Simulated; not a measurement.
# What SnI2 (model cell, started as fluorite) distorts into, part 2 of 2

Which phase does SnI2 (model cell, started as fluorite) fall into along its unstable mode, and how much energy does it gain?

DFT r2SCAN, scalar-relativistic, plane waves, PAW.

So far, highest frequency on the path or at a solved wavevector (cm⁻¹): step 2 (the dispersion) 113. Also lowest frequency on the path (cm⁻¹): step 2 -53.6.

The structure was built from a prototype and need not be the compound's stable phase.

**6. Relaxing from the distorted cell**

Starting from the lowest point found, all atoms and the cell are let go, so that strain and other modes of the same symmetry can join in.

The input, input.yaml:

```yaml
crystal:
  lattice:
    - [0.0, -3.9145805793, -3.9145805793]
    - [0.0, 3.9145805793, -3.9145805793]
    - [7.8291611585, 0.0, 0.0]
  atoms:
    - { symbol: Sn, position: [0.0263420993, 0.0768986469, 0.0] }
    - { symbol: Sn, position: [0.4736579007, 0.4231013531, 0.5] }
    - { symbol: I, position: [0.0031577652, 0.490781757, 0.75] }
    - { symbol: I, position: [0.4968422348, 0.009218243, 0.25] }
    - { symbol: I, position: [1.0031577652, 0.490781757, 0.25] }
    - { symbol: I, position: [0.4968422348, 0.009218243, 0.75] }
kpoints:
  mp_grid: { grid: [4, 4, 4] }
hamiltonian:
  xc: r2scan
scf:
  occupations: { method: fixed }
output:
  forces: true
  stress: true
  eigenvalues: true
relax:
  adjacent_minimum: "off"
  f_tol: 0.002
  max_steps: 120
  cell: { stress_tol: 0.03 }
```

Command:

```console
$ dft run input.yaml --threads 4 --pin off --max-ram 7168MiB --backend cpu --events-out ev --progress --plain --runs-dir out
```

Numbers of over 12 decimals in the logs are rounded to 6 here.

Log:

```text
[...]
Crystal: 6 atoms, lattice volume = 239.947 Å³
Basis set: ecut = 500 eV, 6097 PW (Γ), exchange–correlation on 180×180×240 points (64 copies of the dense FFT grid, shifted against one another)
Bands: 58, of which v1, the nominal top of the filled ones, is band 48 counted from 1 (47 counted from 0)
Symmetry: 4 space group operations
[...]
k-points: 30 of 64
[...]
SCF iter   1: F=—  HF=-42191.669755 eV  |F-HF|=—  |Δ(HF+E_count)|=         —  Δρ=3.08e-3  dr2=2.59e-2  dr2_τ=4.11e-3  ethr=1.77e-3  ⟨swp⟩=5.1  Hψ=5704  notcnv=0  defer=231
[...]
SCF iter   7: F=-42191.691585 eV  HF=-42191.691585 eV  |F-HF|=6.40e-9  |Δ(HF+E_count)|=   1.00e-6  Δρ=4.40e-6  dr2=6.42e-8  dr2_τ=2.49e-9  ethr=1.04e-10  ⟨swp⟩=16.8  Hψ=11470  notcnv=0
SCF 1 converged in 7 iterations: F = -42191.691585 eV  dr2 = 6.42e-8
[...]
relax step   1: F+E_penalty+E_count = -42191.69158543 eV  Δ(F+E_penalty+E_count) = +0.000e0 eV  max|allowed force component| = 1.625e-1 eV/Å  Δτ_max = 0.0000 Å  P = +1.509 GPa  Ω = 239.947 Å³  (7 SCF iters, dr2 threshold 1.00e-7 eV, accepted)
Crystal: 6 atoms, lattice volume = 251.586 Å³
Basis set: ecut = 500 eV, 6403 PW (Γ), exchange–correlation on 180×180×240 points (64 copies of the dense FFT grid, shifted against one another)
[...]
iter 1 solved again at ethr=1.32e-4 eV; its pass at ethr=3.10e-3 eV (dr2=1.27e-1 eV) is discarded
[...]
SCF iter   7: F=-42191.781006 eV  HF=-42191.781006 eV  |F-HF|=9.24e-8  |Δ(HF+E_count)|=   2.72e-7  Δρ=5.02e-6  dr2=1.32e-7  dr2_τ=1.31e-9  ethr=6.25e-10  ⟨swp⟩=15.5  Hψ=10155  notcnv=0
SCF 2 converged in 7 iterations: F = -42191.781006 eV  dr2 = 1.32e-7
relax step   2: F+E_penalty+E_count = -42191.78100612 eV  Δ(F+E_penalty+E_count) = -8.942e-2 eV  max|allowed force component| = 1.745e-1 eV/Å  Δτ_max = 0.0822 Å  P = +0.103 GPa  Ω = 251.586 Å³  energy of the carried Pulay correction = -1.269e-3 eV  (7 SCF iters, dr2 threshold 6.00e-7 eV, accepted)
Crystal: 6 atoms, lattice volume = 257.772 Å³
Basis set: ecut = 500 eV, 6559 PW (Γ), exchange–correlation on 180×180×240 points (64 copies of the dense FFT grid, shifted against one another)
[...]
SCF iter   6: F=-42191.811811 eV  HF=-42191.811810 eV  |F-HF|=1.21e-7  |Δ(HF+E_count)|=   1.76e-6  Δρ=6.89e-6  dr2=2.31e-7  dr2_τ=2.95e-9  ethr=6.25e-10  ⟨swp⟩=15.2  Hψ=10393  notcnv=0
SCF 3 converged in 6 iterations: F = -42191.811811 eV  dr2 = 2.31e-7
[...]
relax step   3: F+E_penalty+E_count = -42191.81181062 eV  Δ(F+E_penalty+E_count) = -3.080e-2 eV  max|allowed force component| = 1.825e-1 eV/Å  Δτ_max = 0.0334 Å  P = -0.119 GPa  Ω = 257.772 Å³  energy of the carried Pulay correction = -1.920e-3 eV  (6 SCF iters, dr2 threshold 6.00e-7 eV, accepted)
[... from here on, the SCF cycles and remarks between the steps are left out ...]
relax step   4: F+E_penalty+E_count = -42191.86271161 eV  Δ(F+E_penalty+E_count) = -5.090e-2 eV  max|allowed force component| = 7.403e-2 eV/Å  Δτ_max = 0.1142 Å  P = +0.003 GPa  Ω = 264.195 Å³  energy of the carried Pulay correction = -2.578e-3 eV  (7 SCF iters, dr2 threshold 6.00e-7 eV, accepted)
relax step   5: F+E_penalty+E_count = -42191.89276058 eV  Δ(F+E_penalty+E_count) = -3.005e-2 eV  max|allowed force component| = 1.073e-1 eV/Å  Δτ_max = 0.1434 Å  P = +0.191 GPa  Ω = 272.675 Å³  energy of the carried Pulay correction = -3.422e-3 eV  (8 SCF iters, dr2 threshold 3.43e-7 eV, accepted)
relax step   6: F+E_penalty+E_count = -42191.93762044 eV  Δ(F+E_penalty+E_count) = -4.486e-2 eV  max|allowed force component| = 4.170e-2 eV/Å  Δτ_max = 0.0691 Å  P = +0.098 GPa  Ω = 272.320 Å³  energy of the carried Pulay correction = -3.388e-3 eV  (6 SCF iters, dr2 threshold 6.00e-7 eV, accepted)
relax step   7: F+E_penalty+E_count = -42191.98019960 eV  Δ(F+E_penalty+E_count) = -4.258e-2 eV  max|allowed force component| = 5.719e-2 eV/Å  Δτ_max = 0.0511 Å  P = -0.060 GPa  Ω = 270.712 Å³  energy of the carried Pulay correction = -3.229e-3 eV  (7 SCF iters, dr2 threshold 2.17e-7 eV, accepted)
relax step   8: F+E_penalty+E_count = -42191.99161062 eV  Δ(F+E_penalty+E_count) = -1.141e-2 eV  max|allowed force component| = 1.939e-1 eV/Å  Δτ_max = 0.1403 Å  P = +0.766 GPa  Ω = 263.419 Å³  energy of the carried Pulay correction = -2.499e-3 eV  (7 SCF iters, dr2 threshold 2.51e-7 eV, accepted)
relax step   9: F+E_penalty+E_count = -42191.94144225 eV  Δ(F+E_penalty+E_count) = +5.017e-2 eV  max|allowed force component| = 2.193e-1 eV/Å  Δτ_max = 0.1887 Å  P = -0.479 GPa  Ω = 258.800 Å³  energy of the carried Pulay correction = -2.026e-3 eV  (7 SCF iters, dr2 threshold 6.00e-7 eV, rejected (line search))
relax step  10: F+E_penalty+E_count = -42192.02035326 eV  Δ(F+E_penalty+E_count) = -2.874e-2 eV  max|allowed force component| = 1.071e-1 eV/Å  Δτ_max = 0.0424 Å  P = +0.380 GPa  Ω = 263.338 Å³  energy of the carried Pulay correction = -2.491e-3 eV  (11 SCF iters, accepted)
relax step  11: F+E_penalty+E_count = -42192.00883535 eV  Δ(F+E_penalty+E_count) = +1.152e-2 eV  max|allowed force component| = 1.016e-1 eV/Å  Δτ_max = 0.0590 Å  P = -0.227 GPa  Ω = 264.838 Å³  energy of the carried Pulay correction = -2.643e-3 eV  (6 SCF iters, dr2 threshold 6.00e-7 eV, rejected (line search))
relax step  12: F+E_penalty+E_count = -42192.03062545 eV  Δ(F+E_penalty+E_count) = -1.027e-2 eV  max|allowed force component| = 4.522e-3 eV/Å  Δτ_max = 0.0290 Å  P = -0.026 GPa  Ω = 264.990 Å³  energy of the carried Pulay correction = -2.658e-3 eV  (10 SCF iters, accepted)
relax step  13: F+E_penalty+E_count = -42192.03090898 eV  Δ(F+E_penalty+E_count) = -2.835e-4 eV  max|allowed force component| = 7.565e-4 eV/Å  Δτ_max = 0.0065 Å  P = +0.001 GPa  Ω = 264.383 Å³  energy of the carried Pulay correction = -2.597e-3 eV  (6 SCF iters, dr2 threshold 5.71e-9 eV, accepted)
relax step  14: F+E_penalty+E_count = -42192.05709531 eV  Δ(F+E_penalty+E_count) = -2.619e-2 eV  max|allowed force component| = 6.760e-4 eV/Å  Δτ_max = 0.0000 Å  P = +0.146 GPa  Ω = 264.383 Å³  stress off target by 4.11e-1 GPa  SCF on the basis re-selected at this cell (its energy is not comparable with the rows above)  (9 SCF iters)
relax step  15: F+E_penalty+E_count = -42192.06555243 eV  Δ(F+E_penalty+E_count) = -8.457e-3 eV  max|allowed force component| = 3.111e-3 eV/Å  Δτ_max = 0.0093 Å  P = +0.097 GPa  Ω = 266.026 Å³  energy of the carried Pulay correction = -1.690e-4 eV  (5 SCF iters, dr2 threshold 4.22e-7 eV, accepted)
relax step  16: F+E_penalty+E_count = -42192.07312635 eV  Δ(F+E_penalty+E_count) = -7.574e-3 eV  max|allowed force component| = 8.142e-3 eV/Å  Δτ_max = 0.0154 Å  P = +0.104 GPa  Ω = 267.557 Å³  energy of the carried Pulay correction = -3.344e-4 eV  (6 SCF iters, dr2 threshold 2.11e-7 eV, accepted)
relax step  17: F+E_penalty+E_count = -42192.07507991 eV  Δ(F+E_penalty+E_count) = -1.954e-3 eV  max|allowed force component| = 9.396e-3 eV/Å  Δτ_max = 0.0133 Å  P = +0.038 GPa  Ω = 270.270 Å³  energy of the carried Pulay correction = -6.200e-4 eV  (6 SCF iters, dr2 threshold 9.40e-8 eV, accepted)
relax step  18: F+E_penalty+E_count = -42192.07523810 eV  Δ(F+E_penalty+E_count) = -1.582e-4 eV  max|allowed force component| = 1.640e-3 eV/Å  Δτ_max = 0.0048 Å  P = +0.007 GPa  Ω = 271.222 Å³  energy of the carried Pulay correction = -7.199e-4 eV  (7 SCF iters, dr2 threshold 6.60e-9 eV, accepted)
relax step  19: F+E_penalty+E_count = -42192.07517571 eV  Δ(F+E_penalty+E_count) = +6.239e-5 eV  max|allowed force component| = 7.689e-3 eV/Å  Δτ_max = 0.0026 Å  P = -0.033 GPa  Ω = 271.422 Å³  energy of the carried Pulay correction = -7.411e-4 eV  (8 SCF iters, rejected (line search))
relax step  20: F+E_penalty+E_count = -42192.07524609 eV  Δ(F+E_penalty+E_count) = -7.992e-6 eV  max|allowed force component| = 4.296e-4 eV/Å  Δτ_max = 0.0012 Å  P = -0.002 GPa  Ω = 271.344 Å³  energy of the carried Pulay correction = -7.328e-4 eV  (8 SCF iters, accepted)
Basis set: ecut = 500 eV, 6847 PW (Γ), exchange–correlation on 144×240×240 points (64 copies of the dense FFT grid, shifted against one another)
[...]
SCF iter   7: F=-42192.076359 eV  HF=-42192.076359 eV  |F-HF|=1.46e-11  |Δ(HF+E_count)|=  2.91e-11  Δρ=4.37e-8  dr2=1.93e-11  dr2_τ=3.49e-13  ethr=1.00e-12  ⟨swp⟩=18.5  Hψ=11959  notcnv=0
SCF 21 converged in 7 iterations: F = -42192.076359 eV  dr2 = 1.93e-11
relax step  21: F+E_penalty+E_count = -42192.07635900 eV  Δ(F+E_penalty+E_count) = -1.113e-3 eV  max|allowed force component| = 4.260e-4 eV/Å  Δτ_max = 0.0000 Å  P = -0.001 GPa  Ω = 271.344 Å³  stress off target by 1.12e-2 GPa  SCF on the basis re-selected at this cell (its energy is not comparable with the rows above)  (7 SCF iters)
[...]
SCF converged after 7 iterations
Free energy (F): -42192.076359 eV
[...]
Internal energy: -42192.076359 eV  (E = F + TS)
E sigma→0 (E₀):  -42192.076359 eV
Fermi energy:    3.981967 eV
[...]
--- Forces (eV/Å), atoms counted from 1 ---
  atom   1  Sn     0.00000000    -0.00001577    -0.00003026
  atom   2  Sn     0.00000000     0.00001577     0.00003026
  atom   3  I      0.00042604    -0.00040361     0.00025734
  atom   4  I      0.00042604     0.00040361    -0.00025734
  atom   5  I     -0.00042604    -0.00040361     0.00025734
  atom   6  I     -0.00042604     0.00040361    -0.00025734
  max |Σ_I F_I| component: 0.00e0 eV/Å
--- Stress (GPa, compression-positive) ---
       -0.011212       0.000000       0.000000
        0.000000       0.003233      -0.006622
        0.000000      -0.006622       0.004429
  P = ⅓ Tr σ = -0.0012 GPa (-0.012 kbar)
--- Band table (eV; the first three rows and the last of 30) ---
  k-point 0: bands = [... 44 lower, 3.0932, 3.2468, 3.2691, 3.3471, 5.8350, 6.7707, 7.1533, 7.6034, ... 6 higher]
  k-point 1: bands = [... 44 lower, 3.1840, 3.2834, 3.3987, 3.4924, 6.2529, 6.9603, 6.9754, 7.3609, ... 6 higher]
  k-point 2: bands = [... 44 lower, 3.1421, 3.1421, 3.7173, 3.7173, 6.8368, 6.8368, 7.1200, 7.1200, ... 6 higher]
  k-point 29: bands = [... 44 lower, 2.6911, 2.6911, 3.3930, 3.3930, 6.7546, 6.7546, 7.4654, 7.4654, ... 6 higher]
--- Relaxed structure (19 steps of the walk, 16 accepted, 2 SCFs on fresh bases) ---
  F+E_penalty+E_count = -42192.07635900 eV   max|allowed force component| = 4.260e-4 eV/Å   (the final SCF, on the basis selected at the relaxed cell)
  cell:  # Å, volume = 271.3441 Å³
    - [0.0, -3.137535, -3.137058]
    - [0.0, 5.309160, -5.308682]
    - [8.145705, 0.0, 0.0]
  atoms:
    - { symbol: Sn, position: [-1.2463026261760879e-5, 0.166656, 0] }
    - { symbol: Sn, position: [0.500012, 0.333344, 0.5] }
    - { symbol: I, position: [-1.4705893281174998e-5, 0.493959, 0.749800] }
    - { symbol: I, position: [0.500015, 0.00604074, 0.249800] }
    - { symbol: I, position: [0.999985, 0.493959, 0.250200] }
    - { symbol: I, position: [0.500015, 0.00604074, 0.750200] }
```

Run time: 6.2 min. Hardware: 4 threads of Arm Neoverse V1, shared host; peak memory 1.5 GiB; 24 min of CPU time.

Step by step:

| step | energy less that of the first step (eV) | largest force component (eV/Å) | pressure (GPa) | volume (Å³) |
| --- | --- | --- | --- | --- |
| 1 | 0.0000 | 0.1625 | 1.51 | 239.95 |
| 2 | -0.0894 | 0.1745 | 0.10 | 251.59 |
| 3 | -0.1202 | 0.1825 | -0.12 | 257.77 |
| 4 | -0.1711 | 0.0740 | 0.00 | 264.19 |
| 5 | -0.2012 | 0.1073 | 0.19 | 272.68 |
| 6 | -0.2460 | 0.0417 | 0.10 | 272.32 |
| 7 | -0.2886 | 0.0572 | -0.06 | 270.71 |
| 8 | -0.3000 | 0.1939 | 0.77 | 263.42 |
| 9 | -0.2499 | 0.2193 | -0.48 | 258.80 |
| 10 | -0.3288 | 0.1071 | 0.38 | 263.34 |
| 11 | -0.3173 | 0.1016 | -0.23 | 264.84 |
| 12 | -0.3390 | 0.0045 | -0.03 | 264.99 |
| 13 | -0.3393 | 0.0008 | 0.00 | 264.38 |
| 14* | -0.3655 | 0.0007 | 0.15 | 264.38 |
| 15 | -0.3740 | 0.0031 | 0.10 | 266.03 |
| 16 | -0.3815 | 0.0081 | 0.10 | 267.56 |
| 17 | -0.3835 | 0.0094 | 0.04 | 270.27 |
| 18 | -0.3837 | 0.0016 | 0.01 | 271.22 |
| 19 | -0.3836 | 0.0077 | -0.03 | 271.42 |
| 20 | -0.3837 | 0.0004 | 0.00 | 271.34 |
| 21* | -0.3848 | 0.0004 | 0.00 | 271.34 |

Relaxation steps marked * repeat the geometry before them on a plane-wave basis chosen anew for their cell, so energy and pressure can jump there. Relaxation steps 9, 11, 19 were tried and not accepted.

The run keeps the 4 symmetry operations that it works with, so distortions that break them were not tested.

| cell as run | before | after | change |
| --- | --- | --- | --- |
| a (Å) | 5.536 | 4.437 | -19.9 % |
| b (Å) | 5.536 | 7.508 | +35.6 % |
| c (Å) | 7.829 | 8.146 | +4.0 % |
| volume (Å³/atom) | 39.99 | 45.22 | +13.1 % |

The atoms that moved most (Å, as changes of fractional coordinates times the final cell):

| atom | dx | dy | dz | length |
| --- | --- | --- | --- | --- |
| Sn1 | 0.000 | 0.559 | -0.394 | 0.684 |
| Sn2 | 0.000 | -0.559 | 0.394 | 0.684 |
| I6 | 0.002 | -0.027 | 0.007 | 0.028 |
| I3 | -0.002 | 0.027 | -0.007 | 0.028 |
| I5 | 0.002 | 0.027 | -0.007 | 0.028 |
| I4 | -0.002 | -0.027 | 0.007 | 0.028 |

The relaxed structure:

```xyz
6
Lattice="0.0000 -3.1375 -3.1371 0.0000 5.3092 -5.3087 8.1457 0.0000 0.0000" Properties=species:S:1:pos:R:3 pbc="T T T"
Sn    0.0000    0.8848   -0.8847
Sn    4.0729    0.2010   -3.3382
I     6.1076    2.6226   -2.6222
I     2.0348   -1.5367   -1.6006
I     2.0381   -0.5150   -5.7593
I     6.1109   -1.5367   -1.6006
```

Numbers from this step:

| Item | Value |
| --- | --- |
| pressure | -0.001183 GPa |
| gap on the k-mesh | 1.843 eV |
| volume per atom | 45.22 Å³ |

The distorted start has space group P2_1/m; the relaxation ends in Pmmn.

**7. The new phase in its own primitive cell**

The relaxed structure is symmetrised, reduced to its primitive cell and relaxed tightly, as its phonons need.

The input, input.yaml:

```yaml
crystal:
  lattice:
    - [4.4368068453, 0.0, 0.0]
    - [0.0, 8.1457048736, 0.0]
    - [0.0, 0.0, 7.507947841]
  atoms:
    - { symbol: Sn, position: [0.5, 0.0, 0.5833443347] }
    - { symbol: Sn, position: [0.0, 0.5, 0.4166556653] }
    - { symbol: I, position: [0.5, 0.7497995478, 0.2560407354] }
    - { symbol: I, position: [0.0, 0.2497995478, 0.7439592646] }
    - { symbol: I, position: [0.5, 0.2502004522, 0.2560407354] }
    - { symbol: I, position: [0.0, 0.7502004522, 0.7439592646] }
kpoints:
  mp_grid: { grid: [6, 4, 4] }
hamiltonian:
  xc: r2scan
scf:
  occupations: { method: fixed }
output:
  forces: true
  stress: true
  eigenvalues: true
relax:
  adjacent_minimum: "off"
  f_tol: 0.001
  max_steps: 60
  cell: { stress_tol: 0.01 }
```

Log:

```text
[...]
Crystal: 6 atoms, lattice volume = 271.344 Å³
Basis set: ecut = 500 eV, 6847 PW (Γ), exchange–correlation on 144×240×240 points (64 copies of the dense FFT grid, shifted against one another)
Bands: 58, of which v1, the nominal top of the filled ones, is band 48 counted from 1 (47 counted from 0)
Symmetry: 8 space group operations
[...]
k-points: 36 of 96
[...]
cell:  # Å, volume = 271.2620 Å³
    - [4.399661, 0, 0]
    - [0, 8.156084, 0]
    - [0, 0, 7.559414]
  atoms:
    - { symbol: Sn, position: [0.500000, 0, 0.583130] }
    - { symbol: Sn, position: [0, 0.500000, 0.416870] }
    - { symbol: I, position: [0.500000, 0.749397, 0.255922] }
    - { symbol: I, position: [0, 0.249397, 0.744078] }
    - { symbol: I, position: [0.500000, 0.250603, 0.255922] }
    - { symbol: I, position: [0, 0.750603, 0.744078] }
[key lines of the parts left out:]
SCF converged after 7 iterations
Free energy (F): -42192.078564 eV
Fermi energy:    4.024693 eV
P = ⅓ Tr σ = 0.0034 GPa (0.034 kbar)
```

It took 2.7 min on 4 threads; peak memory 1.5 GiB.

Step by step:

| step | energy less that of the first step (eV) | largest force component (eV/Å) | pressure (GPa) | volume (Å³) |
| --- | --- | --- | --- | --- |
| 1 | 0.0000 | 0.0040 | 0.00 | 271.34 |
| 2 | -0.0002 | 0.0038 | -0.01 | 271.11 |
| 3 | -0.0004 | 0.0087 | 0.00 | 271.02 |
| 4 | -0.0005 | 0.0078 | -0.01 | 271.04 |
| 5 | -0.0003 | 0.0160 | 0.07 | 270.79 |
| 6 | -0.0006 | 0.0004 | 0.00 | 271.27 |
| 7 | -0.0006 | 0.0007 | 0.00 | 271.26 |
| 8* | -0.0006 | 0.0007 | 0.00 | 271.26 |

Relaxation steps marked * repeat the geometry before them on a plane-wave basis chosen anew for their cell, so energy and pressure can jump there. Relaxation step 5 was tried and not accepted.

The run keeps the 8 symmetry operations that it works with, so distortions that break them were not tested.

| conventional cell, symmetrised | before | after | change |
| --- | --- | --- | --- |
| a (Å) | 4.437 | 4.400 | -0.8 % |
| b (Å) | 8.146 | 8.156 | +0.1 % |
| c (Å) | 7.508 | 7.559 | +0.7 % |
| volume (Å³/atom) | 45.22 | 45.21 | -0.0 % |

Final coordinates:

```xyz
6
Lattice="4.3997 0.0000 0.0000 0.0000 8.1561 0.0000 0.0000 0.0000 7.5594" Properties=species:S:1:pos:R:3 pbc="T T T"
Sn    2.1998    0.0000    4.4081
Sn    0.0000    4.0780    3.1513
I     2.1998    6.1121    1.9346
I     0.0000    2.0341    5.6248
I     2.1998    2.0439    1.9346
I     0.0000    6.1220    5.6248
```

This step gave:

```yaml
pressure: 0.003385 GPa
gap_on_the_k_mesh: 1.787 eV
volume_per_atom: 45.21 Å³
direct_gap_on_mesh: 2.298 eV
```

The largest force component left is 0.68 meV/Å and the pressure is 0.003 GPa, within the tolerances set. The cell now holds 45.21 Å³/atom.

**8. What came out**

- unstable mode of the parent: q = (0, -0.5, -0.5), 52i cm⁻¹
- depth at the lowest point sampled: 16.7 meV/atom
- largest atomic shift at that point: 0.45 Å
- space group reached (within 0.01 Å): Pmmn
- energy gained over the parent (first relaxation, on the mesh of the frozen mode): 80.8 meV/atom
- volume per atom, phase reached: 45.2 Å³
- gap on the k-mesh, phase reached: 1.79 eV

In words: Along this mode the structure falls into Pmmn, 80.8 meV/atom below the parent. At the parent's cell the well is 16.71 meV/atom deep on the steps tried, with its lowest point at a shift of 0.45 Å. Relaxing atoms and cell changes the gain by +64.13 meV/atom against the lowest step (energies at zero smearing). Most of the total comes from this relaxation. The modes of the phase reached were not computed on this path. Of the 3 patterns followed to their end from this parent, this one reaches the lowest energy. Each path keeps the symmetry of its pattern, so a lower phase may lie along a pattern not tried. The program warns that the interpolation holds no quadrupole term, so branches close to Γ can be off in this crystal. Spin-orbit coupling is left out, which can matter for the heavy elements here. The starting cell was built on a prototype and not taken from a measurement, so the phase need not exist.

[Logs are printed without paths, hosts, clocks, repeated set-up lines and the standing remarks that a program may print on its own settings, such as how far it seeks lower states.]

[Hosts, paths, dates, database ids (printed as entryN), source tags and the programs' standing remarks are cut or masked in the printed files.]
